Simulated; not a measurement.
# Ionisation potential and electron affinity of SbAs (honeycomb monolayer)

Wanted: ionisation potential and electron affinity of SbAs (honeycomb monolayer) from density functionals and G0W0.

Main program and level: unnamed code; density functionals and G0W0, plane waves, PAW, Coulomb interaction cut off across the vacuum.

## Step 1: Starting point

The cell holds 2 atoms: 1 As and 1 Sb. Cell: a = 3.773 Å, b = 3.773 Å, c = 26.200 Å, α = 90.0°, β = 90.0°, γ = 120.0°. Vacuum lies along c.

The structure was relaxed with PBEsol-D3(BJ). The runs that relaxed it are not among those shown. Spin-orbit coupling is left out unless a step names it. The Coulomb interaction is cut off across the vacuum.

## Step 2: PBEsol, 6×6×1 mesh

The cheap functional maps the bands first; the places of the edges decide which points the dearer methods must see.

This step: DFT, PBEsol, plane waves, PAW; PAW set soft_1.

The input, input.yaml:

```yaml
crystal:
  lattice:
    - [3.7728062046, 0.0, 0.0]
    - [-1.8864031023, 3.2673460168, 0.0]
    - [0.0, 0.0, 26.2]
  atoms:
    - { symbol: As, position: [0.3333333333, 0.6666666667, 0.5288420073] }
    - { symbol: Sb, position: [0.6666666667, 0.3333333333, 0.4711579927] }
  periodic: [true, true, false]
kpoints:
  mp_grid: { grid: [6, 6, 1] }
  band_path:
    path:
      - [0, 0, 0]
      - [0.5, 0, 0]
      - [0.3333333333333, 0.3333333333333, 0]
      - [0, 0, 0]
    npoints: 10
hamiltonian:
  xc: pbesol
  pseudopotentials: { kind: paw, paw: { folder: soft_1 }, xc_functional: pbe }
scf:
  occupations: { method: fermi_dirac, width: 0.02 }
  n_extra_bands: 4
output:
  eigenvalues: true
  write_density: true
  write_potential: true
  elf: true
  volumetric_format: npy
```

Run with:

```
$ dft run input.yaml --threads 8 --pin off --max-ram 17510MiB --backend cpu --events-out ev --progress --plain --runs-dir out
```

Numbers of over 12 decimals in the logs are rounded to 6 here.

What it wrote:

```text
scf.n_extra_bands = 4 over 15 filled bands (N_el = 30.0): the run solves 19 bands
Engine: dft, aarch64-unknown-linux-gnu
Pseudopotentials: kind: paw
Pseudopotential: As, paw, valence charge 15, recommended cutoff 420 eV (normal), soft_1/As.paw
Pseudopotential: Sb, paw, valence charge 15, recommended cutoff 420 eV (normal), soft_1/Sb.paw
Functional definition: PBEsol
  exchange = pbesol_x
  correlation = pbesol_c
Crystal: 2 atoms, lattice volume = 322.969 Å³
Basis set: ecut = 420 eV, 6315 PW (Γ)
Bands: 19, of which v1, the nominal top of the filled ones, is band 15 counted from 1 (14 counted from 0)
Symmetry: 6 space group operations
Space group: P3m1 (ITA 156), of the structure as read, at distance tolerance 6.9e-5 Å
k-points: 7 of 36 (time reversal used)
Non-local potential: As, projectors of the file, l = 0: 2, l = 1: 2, l = 2: 3, l = 3: 1
Non-local potential: Sb, projectors of the file, l = 0: 2, l = 1: 2, l = 2: 2, l = 3: 1
PAW form: soft (Blöchl's): semilocal exchange-correlation on the pseudo side does not see the compensation charge
PAW frozen core: As, regenerated for the run's functional, and the local potential with it (the file was generated under x = pbe(κ = 0.804, μ = 0.219515), c = pbe(β = 0.066725))
PAW frozen core: Sb, regenerated for the run's functional, and the local potential with it (the file was generated under x = pbe(κ = 0.804, μ = 0.219515), c = pbe(β = 0.066725))
PAW one-centre angular grid: As, 590 points (default); XC on 64 Gauss nodes
PAW one-centre angular grid: Sb, 590 points (default); XC on 64 Gauss nodes
Initial density: superposition of atomic densities (neutral atoms: chi_scale 0, normalization atom)
Initial wavefunctions: pseudopotential atomic-orbital guess
Functional: x = pbesol(κ = 0.804, μ = 0.123457), c = pbesol(β = 0.046)
iter 1 solved again at ethr=2.38e-3 eV; its pass at ethr=3.10e-3 eV (dr2=7.15e-1 eV) is discarded
SCF iter   1: F=—  HF=-11221.007795 eV  |F-HF|=—  |Δ(HF+E_count)|=         —  Δρ=1.07e-2  dr2=7.32e-1  ethr=2.38e-3  ⟨swp⟩=1.0  Hψ=1204  notcnv=0
preconditioner: auto → none  [insulator: Δε(μ)=1.550 eV  Ē_g=8.997 eV  σ=0.020 eV  W_gap=1.00  n_scr=14 (ndim 8)  ℏωp=6.5 eV  f_vac=0.772  D(μ)=0.00/eV (n_scr^D=0)  ε∞_Penn≈1.5]
SCF iter   2: F=—  HF=-11221.360717 eV  |F-HF|=—  |Δ(HF+E_count)|=   3.53e-1  Δρ=1.10e-2  dr2=4.37e0  ethr=2.38e-3  ⟨swp⟩=4.9  Hψ=434  notcnv=0  recentre
SCF iter   3: F=—  HF=-11220.934552 eV  |F-HF|=—  |Δ(HF+E_count)|=   4.26e-1  Δρ=7.28e-3  dr2=3.83e-1  ethr=2.38e-3  ⟨swp⟩=4.7  Hψ=415  notcnv=0
SCF iter   4: F=—  HF=-11220.884490 eV  |F-HF|=—  |Δ(HF+E_count)|=   5.01e-2  Δρ=3.98e-3  dr2=4.09e-2  ethr=1.28e-3  ⟨swp⟩=2.9  Hψ=292  notcnv=0
SCF iter   5: F=—  HF=-11220.877439 eV  |F-HF|=—  |Δ(HF+E_count)|=   7.05e-3  Δρ=5.29e-4  dr2=3.08e-3  ethr=1.36e-4  ⟨swp⟩=4.0  Hψ=251  notcnv=0
SCF iter   6: F=—  HF=-11220.877008 eV  |F-HF|=—  |Δ(HF+E_count)|=   4.31e-4  Δρ=2.67e-4  dr2=8.02e-5  ethr=1.03e-5  ⟨swp⟩=3.0  Hψ=223  notcnv=0
SCF iter   7: F=—  HF=-11220.877029 eV  |F-HF|=—  |Δ(HF+E_count)|=   2.08e-5  Δρ=8.39e-5  dr2=1.61e-5  ethr=2.67e-7  ⟨swp⟩=3.6  Hψ=296  notcnv=0
SCF iter   8: F=—  HF=-11220.877028 eV  |F-HF|=—  |Δ(HF+E_count)|=   3.03e-7  Δρ=8.44e-6  dr2=2.53e-7  ethr=5.37e-8  ⟨swp⟩=2.9  Hψ=178  notcnv=0
SCF iter   9: F=-11220.877028 eV  HF=-11220.877028 eV  |F-HF|=1.51e-10  |Δ(HF+E_count)|=   2.38e-8  Δρ=2.83e-6  dr2=1.83e-8  ethr=3.33e-10  ⟨swp⟩=7.1  Hψ=532  notcnv=0
SCF 1 converged in 9 iterations: F = -11220.877028 eV  dr2 = 1.83e-8
[...]
NSCF: frozen V_eff on 31 k-points
WARN: The output density's exchange-correlation potential varies sharply where the density is thin. Do not read a vacuum level from v_tot or v_xc, or from such a field of the output density. On a cell that repeats whose density bears no net charge and no dipole along the vacuum's axis use v_es (v_loc + v_h of the components); under efield.dipole_correction with no amplitude use v_es + v_field, which holds any externa [...]
SCF converged after 9 iterations
Free energy (F): -11220.877028 eV
Harris-Foulkes:  -11220.877028 eV  (|F-HF|=1.51e-10)
Internal energy: -11220.877028 eV  (E = F + TS)
E sigma→0 (E₀):  -11220.877028 eV
Fermi energy:    -4.377919 eV
--- Per-component energies (eV) ---
  E_band       = -836.783338
  E_kinetic    = 259.916400
  E_local      = -40075.527268  (includes V_loc(G=0)·N_el)
  E_nonlocal   = -0.242971
  E_hartree    = 19806.475166
  E_xc         = -167.331356
  E_vxc        = -163.262102  (∫ρ·V_xc dr)
  E_paw        = -6438.876386  (= ΣΔE_a)
  E_vpaw       = -470.618311  (= ΣTr[D̂ρ^β])
  E_aug_tail   = 0.000128  (compensation charges beyond the density's cutoff)
  E_ewald      = 15393.410973
  E_core_change = 1.298285  (= ΣΔE_core)
  E_smearing   = -0.000000  (= −TS)
  E_closure    = -0.000000  (closes the sum)
  Σ components = -11220.877028   (vs F -11220.877028, Δ=0.00e0)
--- Band table (eV; the first three rows and the last of 7) ---
  k-point 0: bands = [... 11 lower, -11.9793, -5.8651, -5.0194, -5.0194, -3.1340, -1.6431, -1.6431, -0.5611]
  k-point 1: bands = [... 11 lower, -11.9245, -7.1296, -5.7082, -5.6467, -2.9450, -1.2705 (-1.2705°), -1.1164, -0.1030]
  k-point 2: bands = [... 11 lower, -12.4317, -8.6232, -6.4888, -5.9566, -3.7144, -1.6315, -0.8599, 0.7355]
  k-point 6: bands = [... 11 lower, -13.6806, -9.2544, -7.2872, -6.8944, -3.5632, -1.3737, -0.6066, 2.2750]
  ° read free of the cell's end (the report's vacuum.weakly_bound_levels)
```

It took 2.1 s on 8 threads of Arm Neoverse V1, shared host; peak memory 0.63 GiB.

This step gave:

* filled bands: 15
* gap: 1.305 eV
* valence top at: Γ
* conduction bottom at: k = (0.000, 0.333, 0.000)
* least direct gap: 1.885 eV
* cell height: 26.2 Å
* thickness between outer atoms: 1.511 Å
* ionisation potential (top face): 5.179 eV
* electron affinity (top face): 3.874 eV

The gap is indirect, with the least direct gap 0.58 eV higher.

Table of planar mean of the electrostatic potential energy by height above the sheet's middle:

```csv
height above the sheet's middle (Å),planar mean of the electrostatic potential energy (eV)
-7.5,-0.160
-7.0,-0.160
-6.5,-0.160
-6.0,-0.160
-5.5,-0.160
-5.0,-0.160
-4.5,-0.162
-4.0,-0.170
-3.5,-0.198
-3.0,-0.304
-2.5,-0.696
-2.0,-2.16
-1.5,-7.51
-1.0,-13.2
-0.5,-13.7
0.0,-11.4
0.5,-7.36
1.0,-6.04
1.5,-4.68
2.0,-1.05
2.5,-0.138
3.0,0.0839
3.5,0.140
4.0,0.155
4.5,0.158
5.0,0.159
5.5,0.160
6.0,0.160
6.5,0.160
7.0,0.160
7.5,0.160
```

## Step 3: HSE06, 6×6×1 mesh

HSE06 mixes in a quarter of exact exchange at short range. Exchange couples all pairs of k points, which makes a full band path dear, so levels are read on the mesh and at chosen points.

This step: DFT, HSE06, plane waves, PAW; PAW set soft_1.

input.yaml, the sections that differ from step 2:

```yaml
kpoints:
  mp_grid: { grid: [6, 6, 1] }
  band_path:
    path:
      - [0.0, 0.0, 0.0]
      - [0.5, 0.0, 0.0]
      - [0.3333333333, 0.3333333333, 0.0]
      - [0.0, 0.3333333333, 0.0]
    npoints: 1
hamiltonian:
  xc: hse06
  pseudopotentials: { kind: paw, paw: { folder: soft_1 } }
scf:
  occupations: { method: fixed }
  n_extra_bands: 4
# crystal, output: as in step 2
```

What it wrote:

```text
[...]
davidson cushion auto → on  (no smearing: the cushion is to keep the highest requested band from converging to the state above it; pin scf.eigensolver.cushion to override)
Crystal: 2 atoms, lattice volume = 322.969 Å³
Basis set: ecut = 420 eV, 6315 PW (Γ)
Bands: 19, of which v1, the nominal top of the filled ones, is band 15 counted from 1 (14 counted from 0)
[... 1 set-up line left out ...]
[...]
k-points: 7 of 36 (time reversal used)
[...]
SCF iter   6: F=-11340.579255 eV  HF=-11340.579358 eV  |F-HF|=1.03e-4  |Δ(HF+E_count)|=   7.31e-4  Δρ=2.97e-4  dr2=1.63e-4  ethr=1.25e-5  ⟨swp⟩=3.1  Hψ=315  notcnv=0
SCF 1 stopped early in 6 iterations: F = -11340.579255 eV  dr2 = 1.63e-4
[...]
NSCF: frozen V_eff on 4 k-points
[...]
hybrid SCF converged: 2 outer / 10 inner (+6 warm-up), last move |dexx| = 6.79e-7 eV, tail = 1.74e-7 eV
Stability not checked: this state was not tested for a lower state beside it, because the functional holds exact exchange (a hybrid, or Hartree-Fock), whose exchange loop this test does not read (fock_operator; see scf.lower_state_search)
Free energy (F): -11345.971500 eV
Frozen-core exchange: fock
[...]
Internal energy: -11345.971500 eV  (E = F + TS)
E sigma→0 (E₀):  -11345.971500 eV
Fermi energy:    -5.376335 eV
[...]
--- Band table (eV; the first three rows and the last of 7) ---
  k-point 0: bands = [... 11 lower, -12.9452, -6.2870, -5.3763, -5.3763, -2.7096, -1.2551, -1.2551, -0.5269]
  k-point 1: bands = [... 11 lower, -12.8650, -7.6266, -6.1222, -6.0546, -2.6222, -0.8944, -0.6720, 0.0072]
  k-point 2: bands = [... 11 lower, -13.4055, -9.3110, -6.9844, -6.3786, -3.4747, -1.2559, -0.3890, 0.8339]
  k-point 6: bands = [... 11 lower, -14.7952, -9.9850, -7.8505, -7.4138, -3.3298, -0.9665, -0.1499, 2.5626]
  the weakly bound empty levels are not read free of the cell's end (exact_exchange)
```

The job ended after 38 s (8 threads; peak memory 4.1 GiB).

Numbers from this step:

| Property | Result |
| --- | --- |
| gap | 1.902 eV |
| valence top at | Γ |
| conduction bottom at | k = (0.000, 0.333, 0.000) |
| least direct gap | 2.667 eV |
| cell height | 26.2 Å |
| thickness between outer atoms | 1.511 Å |
| ionisation potential (top face) | 5.551 eV |
| electron affinity (top face) | 3.649 eV |
| exact-exchange fraction | 0.25 |

The gap stands +0.60 eV against PBEsol.

## Step 4: G0W0@PBEsol, 207 bands, 6×6×1 mesh

Now the one-shot GW correction: screening in the RPA, then the self-energy of the levels asked for. This step takes PAW set soft_1 files.

This step: G0W0 on PBEsol, plane waves, PAW; PAW set soft_1.

The input, input.yaml:

```yaml
crystal:
  lattice:
    - [3.7728062046, 0.0, 0.0]
    - [-1.8864031023, 3.2673460168, 0.0]
    - [0.0, 0.0, 26.2]
  atoms:
    - { symbol: As, position: [0.3333333333, 0.6666666667, 0.5288420073] }
    - { symbol: Sb, position: [0.6666666667, 0.3333333333, 0.4711579927] }
  periodic: [true, true, false]
kpoints:
  mp_grid: { grid: [6, 6, 1] }
hamiltonian:
  xc: pbesol
  pseudopotentials: { kind: paw, paw: { folder: soft_1 }, xc_functional: pbe }
scf:
  occupations: { method: fixed }
gw:
  n_empty_bands: 192
  ecut_chi: 41
  qp_bands: [v2, c2]
  qp_kpoints: band_edges
  screening: { model: contour_deformation }
```

What it wrote:

```text
[...]
Crystal: 2 atoms, lattice volume = 322.969 Å³
Basis set: ecut = 420 eV, 6315 PW (Γ)
Bands: 19, of which v1, the nominal top of the filled ones, is band 15 counted from 1 (14 counted from 0)
[... 1 set-up line left out ...]
[...]
k-points: 7 of 36 (time reversal used)
[...]
1    17     -1.2705    -7.8798    -3.4160   -12.0164  0.7220    -0.5401    -0.5499  root
[...]
6    14     -7.2872   -15.2133     2.0769   -12.9188  0.6729    -7.5085    -7.5047  root
     6    15     -6.8944   -14.9781     1.8341   -12.8769  0.6959    -7.1649    -7.1615  root
     6    16     -3.5632    -7.4038    -2.9338   -10.9033  0.7340    -2.9863    -2.9976  root
     6    17     -1.3737    -7.3216    -3.6632   -11.6176  0.6869    -0.7526    -0.7408  root
[key lines of the parts left out:]
SCF converged after 9 iterations
Free energy (F): -11220.877028 eV
Fermi energy:    -5.019393 eV
```

The job ended after 27 s (8 threads; peak memory 2.6 GiB; 3.4 min of CPU time).

This step gave:

```
bands summed                                 : 207
plane waves in the screening matrix          : 165
G0W0 gap on the mesh                         : 1.933 eV
k of the valence top                         : 0, 0, 0
k of the conduction bottom                   : 0, 0.3333, 0
starting gap on the mesh                     : 1.305 eV
least direct G0W0 gap on the computed points : 2.766 eV
```

The gap on the mesh goes from 1.30 eV to 1.93 eV, a correction of +0.63 eV. Between the two edge states, bare exchange in place of the xc potential would open the gap by 4.56 eV, and correlation takes back 3.93 eV.

## Step 5: G0W0@PBEsol, 491 bands, 6×6×1 mesh

Bands and screening cutoff are moved together, since each hides the error of the other.

input.yaml, as its differences from that of step 4:

```diff
@@ -16,5 +16,6 @@
   occupations: { method: fixed }
+  convergence: { dr2_threshold: 1.0e-10 }
 gw:
-  n_empty_bands: 192
-  ecut_chi: 41
+  n_empty_bands: 476
+  ecut_chi: 75.0
   qp_bands: [v2, c2]
```

What it wrote:

```text
[...]
Crystal: 2 atoms, lattice volume = 322.969 Å³
Basis set: ecut = 420 eV, 6315 PW (Γ)
Bands: 19, of which v1, the nominal top of the filled ones, is band 15 counted from 1 (14 counted from 0)
[... 1 set-up line left out ...]
[...]
k-points: 7 of 36 (time reversal used)
[...]
1    17     -1.2706    -7.8800    -3.6487   -12.0166  0.7197    -0.7813    -0.7827  root
[...]
6    14     -7.2873   -15.2134     1.8283   -12.9189  0.6678    -7.7644    -7.7535  root
     6    15     -6.8945   -14.9781     1.5679   -12.8769  0.6938    -7.4431    -7.4278  root
     6    16     -3.5632    -7.4038    -3.0984   -10.9033  0.7332    -3.1570    -3.1621  root
     6    17     -1.3737    -7.3216    -3.8810   -11.6177  0.6866    -0.9500    -0.9586  root
[key lines of the parts left out:]
SCF converged after 11 iterations
Free energy (F): -11220.877028 eV
Fermi energy:    -5.019509 eV
```

Run time: 2.7 min. Hardware: 8 threads; peak memory 7.4 GiB.

This step gave:

```
bands summed                                 : 491
plane waves in the screening matrix          : 499
G0W0 gap on the mesh                         : 2.106 eV
k of the valence top                         : 0, 0, 0
k of the conduction bottom                   : 0, 0.3333, 0
starting gap on the mesh                     : 1.305 eV
least direct G0W0 gap on the computed points : 2.885 eV
```

Against the run with 6×6×1 mesh, 192 empty bands, screening to 41 eV, PAW set soft_1 files, the gap moves by +0.17 eV.

## Step 6: Edges on one scale

Energies in eV below the vacuum level of the top face. Times are wall times on 8 threads of Arm Neoverse V1, shared host, good to a factor of about two.

```csv
level,mesh,ionisation potential,electron affinity,difference,time
PBEsol,6×6×1,5.18,3.87,1.30,2.1 s
HSE06,6×6×1,5.55,3.65,1.90,38 s
"G0W0@PBEsol, 207 bands",6×6×1,5.21,3.28,1.93,27 s
"G0W0@PBEsol, 491 bands",6×6×1,5.57,3.46,2.11,2.7 min
```

## Step 7: Summary of results

| Property | Result |
| --- | --- |
| PBEsol | IP 5.18 eV, EA 3.87 eV |
| HSE06 | IP 5.55 eV, EA 3.65 eV |
| G0W0@PBEsol, 491 bands (short of the band limit) | IP 5.57 eV, EA 3.46 eV |
| estimated G0W0 limit | IP 5.83 eV, EA 3.60 eV |
| known limits | not at the basis limit; coarse mesh for a sheet; no spin-orbit coupling |

In words: From 207 to 491 bands the ionisation potential grows by +0.36 eV while the gap changes by +0.17 eV. A line in one over the bands estimates limits of 5.83 eV and 3.60 eV. Against PBEsol, G0W0 at that limit moves the valence edge by −0.65 eV and the conduction edge by +0.28 eV. The sheet has a dipole: the vacuum levels of its two faces differ (by 0.32 eV in one of the runs), so the bottom face's values shift. Absolute G0W0 levels, the valence edge above all, usually converge more slowly with bands than the gap, and all values hold for this one mesh. The mesh in the plane is coarse for a sheet; gap and any exciton binding can still move on denser ones. The many-body steps are scalar-relativistic: spin-orbit coupling is not in them.

[Paths, hosts, dates, memory and timing lines, banners, echoed tables and standing remarks are left out of the program output.]

[Logs are printed without paths, hosts, clocks, repeated set-up lines and the standing remarks that a program may print on its own settings, such as how far it seeks lower states.]

[Runs of the session that timed out or met a known fault of the program may be left out.]

[Cells called generated may have been cut or substituted from an entry of the Crystallography Open Database or the Materials Project.]

[Hosts, paths, dates, database ids (printed as entryN), source tags and the programs' standing remarks are cut or masked in the printed files.]
